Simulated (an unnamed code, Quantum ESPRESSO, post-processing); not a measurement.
## 4 layers of Pt in Li(100), on the host's sites: ballistic transmission

The cell holds 20 atoms: 16 Li and 4 Pt. Cell: a = 3.440 Å, b = 3.440 Å, c = 32.808 Å, α = 90.0°, β = 90.0°, γ = 90.0°. It derives from Li. Regions: left lead, 8 atoms (8 Li); channel, 4 atoms (4 Pt); right lead, 8 atoms (8 Li). The structure is stacked along c, and the current runs across the ab planes.

| Item | Value |
| --- | --- |
| method | plane-wave DFT, PBE, GBRV ultrasoft pseudopotentials (and 3 further levels or steps) |
| program | Quantum ESPRESSO 7.5, the unnamed code and post-processing |
| settings of one run | cutoff 40 Ry, smearing, Marzari-Vanderbilt smearing, smearing width 0.01 Ry, SCF threshold 1.00e-7 Ry, gbrv-pbe-1.5 potentials, 7×7×1 k-mesh, mpi ranks 2, pools 2, omp threads 1, 4 layers |
| notes | The mean rests on 15 distinct points, the heaviest weighing 0.12, and the mesh was not tested, so even the second digit is unsure. The geometry is as built, not relaxed, and the leads are short. Spin-orbit coupling is left out; depending on the atoms that carry the levels of interest, it can split and shift them by tenths of an eV to an eV or more. |
| conductance from T at the Fermi level, a cell (G₀ = 2e²/h) | 0.627 G₀ |
| conductance per area | 410 S/μm² |
| lead channels per spin | 1.20 |
| the same conductance by the unnamed code | 0.628 G₀ |

The junction conducts 0.627 G₀ a cell at the Fermi level (PBE, GBRV ultrasoft). At the Fermi level the junction passes 52 % of what the leads offer.

Wall times in the study that this comes from, which may hold more runs than are used here (PBE, Li4Pt, 20 atoms), on shared hosts:

| program | run | k-mesh | cutoff | hardware | runs | wall time |
| --- | --- | --- | --- | --- | --- | --- |
| unnamed code | SCF and transmission | 7×7×1 | 420 eV | 2 threads of Arm Neoverse V2 | 1 | 32 s |

Each time is that of one step. Some steps read the files of earlier runs, which need not all be listed here.

[Hosts, paths, dates, database ids (printed as entryN), source tags and the programs' standing remarks are cut or masked in the printed files.]

[Maps of the electrostatic potential energy from the unnamed code leave out the sawtooth potential of an applied field or a dipole correction, so their vacuum need not be flat; planar profiles and work functions include it.]
